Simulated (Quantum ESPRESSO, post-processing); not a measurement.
# TlBr (caesium chloride type): gap and tunnelling decay against the lattice constant, part 2 of 2

Wanted: energy, gap and decay constants of TlBr (caesium chloride type) over a range of lattice constants.

Quantum ESPRESSO 7.5; plane-wave DFT, PBE, GBRV ultrasoft pseudopotentials.

So far. Step 6 (SCF with pw.x, a = 4.14 Å): The run needed 10 iterations to bring the estimated error under 1e-09 Ry.

## 9. Complex band structure, a = 4.264 Å

The input, a3.cbs.in:

```
&inputcond
  outdir = './out'
  prefixl = 'a3.scf'
  band_file = 'a3.cbs'
  ikind = 0
  ewind = 4.0
  epsproj = 1e-05
  nz1 = 7
  energy0 = 6.5
  denergy = -0.25
/
3
  0.00000000 0.00000000 1.00000000
  0.50000000 0.00000000 1.00000000
  0.50000000 0.50000000 1.00000000
31
```

The run is started by

```sh
$ OMP_NUM_THREADS=1 mpirun -n 2 pwcond.x -in a3.cbs.in > a3.cbs.out
```

Wall time 69 s (2 MPI ranks of Intel Xeon Platinum 8375C at 2.90GHz (Ice Lake), shared host); peak memory 0.15 GiB.

This step gave:

- peak of the smallest κ at the zone centre: 0.22 Å⁻¹
- peak of the smallest κ at (1/2, 0): 0.221 Å⁻¹
- peak of the smallest κ at (1/2, 1/2): 0.353 Å⁻¹

K across = (0, 0) in the cell's reciprocal vectors; values within 0.0025 1/Å of each other count once, columns are sorted by size at each energy, a dash where no further value was kept. Im kz of the slowest decaying states against energy, zero at the highest filled level of the SCF mesh:

```
energy (eV)  decay 1 (Å⁻¹)  decay 2 (Å⁻¹)  decay 3 (Å⁻¹)
      -1.00          0.403           0.51           1.47
      -0.75          0.326          0.362           1.46
      -0.50          0.301           1.45           1.55
      -0.25          0.417           1.43           1.55
       0.00          0.031          0.336          0.461
       0.25          0.167          0.441          0.488
       0.50          0.204          0.502          0.506
       0.75          0.219          0.518          0.541
       1.00           0.22          0.527          0.568
       1.25          0.212          0.533          0.587
       1.50          0.195          0.536          0.599
       1.75          0.168          0.538          0.607
       2.00          0.127          0.538          0.609
       2.25          0.047          0.537          0.609
       2.50          0.535          0.605           1.26
       3.00          0.526          0.588           1.22
       3.25           0.52          0.575           1.18
       3.50          0.513           0.56           1.15
       3.75          0.505          0.541           1.11
       4.00          0.496          0.518           1.07
       4.25          0.486          0.491           1.03
       4.50          0.458          0.475          0.984
       4.75          0.418          0.462          0.941
       5.00          0.369          0.449          0.895
       5.25          0.302          0.434          0.848
       5.50          0.198          0.419          0.798
       5.75          0.401          0.745          0.987
       6.00          0.383          0.689           0.96
       6.25          0.362          0.627          0.931
       6.50          0.009          0.028           0.34
```

## 10. Self-consistent run, a = 4.389 Å

The input, a4.scf.in:

```
&control
  prefix = 'a4.scf'
  outdir = './out'
  pseudo_dir = './pseudo'
  calculation = 'scf'
  tprnfor = .true.
/
&system
  ibrav = 0
  nat = 2
  ntyp = 2
  ecutwfc = 40
  ecutrho = 200
  occupations = 'fixed'
  nbnd = 14
/
&electrons
  conv_thr = 1e-09
  mixing_beta = 0.6
  electron_maxstep = 120
/
ATOMIC_SPECIES
  Tl  204.3800  tl_pbe_v1.2.uspp.F.UPF
  Br  79.9040  br_pbe_v1.4.uspp.F.UPF
CELL_PARAMETERS angstrom
  4.38900000000000 0.00000000000000 0.00000000000000
  0.00000000000000 4.38900000000000 0.00000000000000
  0.00000000000000 0.00000000000000 4.38900000000000
ATOMIC_POSITIONS crystal
  Tl  0.000000000000 0.000000000000 0.000000000000
  Br  0.500000000000 0.500000000000 0.500000000000
K_POINTS automatic
  6 6 6 0 0 0
```

The run is started by

```sh
$ OMP_NUM_THREADS=1 mpirun -n 2 pw.x -nk 2 -in a4.scf.in > a4.scf.out
```

Elapsed: 7.8 s, on 2 MPI ranks; peak memory 0.15 GiB.

This step gave:

```
free energy                          : -2611.2143 eV
valence top, on the run's zero       : 2.090 eV
conduction bottom, on the run's zero : 4.398 eV
gap by band count                    : 2.308 eV
```

## 11. Complex band structure, a = 4.389 Å

a4.cbs.in, as its differences from the input of step 9:

```diff
@@ -2,4 +2,4 @@
   outdir = './out'
-  prefixl = 'a3.scf'
-  band_file = 'a3.cbs'
+  prefixl = 'a4.scf'
+  band_file = 'a4.cbs'
   ikind = 0
```

The run is started by

```sh
$ OMP_NUM_THREADS=1 mpirun -n 2 pwcond.x -in a4.cbs.in > a4.cbs.out
```

Wall time 74 s (2 MPI ranks); peak memory 0.15 GiB.

This step gave:

```
peak of the smallest κ at the zone centre : 0.248 Å⁻¹
energy of the peak at the zone centre     : 0.75 eV
peak of the smallest κ at (1/2, 0)        : 0.23 Å⁻¹
peak of the smallest κ at (1/2, 1/2)      : 0.375 Å⁻¹
```

K across = (0, 0) in the cell's reciprocal vectors; values within 0.0025 1/Å of each other count once, columns are sorted by size at each energy, a dash where no further value was kept. Im kz of the slowest decaying states against energy, zero at the highest filled level of the SCF mesh:

```
energy (eV)  decay 1 (Å⁻¹)  decay 2 (Å⁻¹)  decay 3 (Å⁻¹)
      -1.00          0.432          0.589           1.47
      -0.75          0.368          0.474           1.45
      -0.50          0.247          0.269           1.44
      -0.25          0.345           1.42           1.58
       0.00          0.125           0.29          0.425
       0.25          0.209           0.43          0.465
       0.50          0.239           0.49          0.502
       0.75          0.248          0.507          0.547
       1.00          0.245          0.519          0.577
       1.25          0.233          0.528          0.597
       1.50          0.213          0.533           0.61
       1.75          0.184          0.536          0.617
       2.00          0.141          0.538           0.62
       2.25          0.063          0.537          0.619
       2.50          0.535          0.615           1.24
       2.75          0.532          0.607           1.22
       3.00          0.527          0.596           1.19
       3.25          0.522          0.582           1.16
       3.50          0.515          0.564           1.12
       3.75          0.507          0.542           1.08
       4.00          0.497          0.517           1.04
       4.25          0.485           1.00           1.10
       4.50          0.446          0.476          0.964
       4.75          0.397          0.463          0.922
       5.00          0.331          0.449          0.877
       5.25          0.227          0.433          0.831
       5.50          0.417          0.782          0.972
       5.75          0.398           0.73          0.942
       6.00          0.378          0.674           0.91
       6.25          0.055          0.231          0.356
       6.50          0.079          0.332          0.355
```

## 12. The series side by side

Energy, gap and decay by lattice constant:

```
a (Å)  energy over the lowest (eV a cell)  gap on the mesh (eV)  slowest κ at mid-gap (1/Å)      at k across  peak of κ at the zone centre (1/Å)
3.892                               0.065                  1.67                       0.132  the zone centre                               0.134
4.016                               0.000                  1.93                       0.162  the zone centre                               0.163
4.140                               0.013                  2.14                       0.189  the zone centre                               0.192
4.264                               0.079                  2.29                       0.215  the zone centre                               0.220
4.389                               0.180                  2.31                       0.228         (1/2, 0)                               0.248
```

## 13. Worked from the printed numbers

Through 10 Å of barrier T ∝ exp(−2κd) is exp(−20 × 0.132) = 0.071 at a = 3.892 Å and exp(−20 × 0.228) = 0.01 at 4.389 Å, interfaces aside.

## 14. Summary of results

```yaml
lattice_constant_of_least_energy: 4.052 Å
at_a_3p892_a_gap_slowest_decay_at_mid_gap: 1.67 eV, 0.132 1/Å
at_a_4p016_a_gap_slowest_decay_at_mid_gap: 1.93 eV, 0.162 1/Å
at_a_4p140_a_gap_slowest_decay_at_mid_gap: 2.14 eV, 0.189 1/Å
at_a_4p264_a_gap_slowest_decay_at_mid_gap: 2.29 eV, 0.215 1/Å
at_a_4p389_a_gap_slowest_decay_at_mid_gap: 2.31 eV, 0.228 1/Å
```

What this shows: At a = 4.016 Å, the point nearest the energy minimum, the gap is 1.93 eV and the slowest state decays with κ = 0.162 1/Å at mid-gap (PBE, GBRV ultrasoft). A third-order Birch-Murnaghan fit puts the least energy at a = 4.052 Å. As the lattice grows from 3.89 to 4.39 Å the gap rises (1.67 to 2.31 eV) and the slowest decay at mid-gap rises (0.132 to 0.228 1/Å). The slowest decay moves between points: the zone centre at 3.89 Å, the zone centre at 4.02 Å, the zone centre at 4.14 Å, the zone centre at 4.26 Å and (1/2, 0) at 4.39 Å. In a two-band model κ at mid-gap is 0.5123 √(m* E_g/4) with m* in electron masses; the values here ask for m* of 0.16 to 0.34, while κ/E_g runs from 0.079 to 0.099 1/(Å eV). κ at mid-gap is interpolated between grid points. Where the gap is indirect this mass is a fitting number, not a band mass. The structure type is imposed. Only three points across the current were solved, and the gap is that of the SCF mesh. A semilocal gap is too small, and so are decay constants deep inside it. Spin-orbit coupling is left out; depending on the atoms that carry the levels of interest, it can split and shift them by tenths of an eV to an eV or more.

[Logs are printed without paths, hosts, clocks, repeated set-up lines and the standing remarks that a program may print on its own settings, such as how far it seeks lower states.]

[Hosts, paths, dates, database ids (printed as entryN), source tags and the programs' standing remarks are cut or masked in the printed files.]

[Maps of the electrostatic potential energy from the unnamed code leave out the sawtooth potential of an applied field or a dipole correction, so their vacuum need not be flat; planar profiles and work functions include it.]
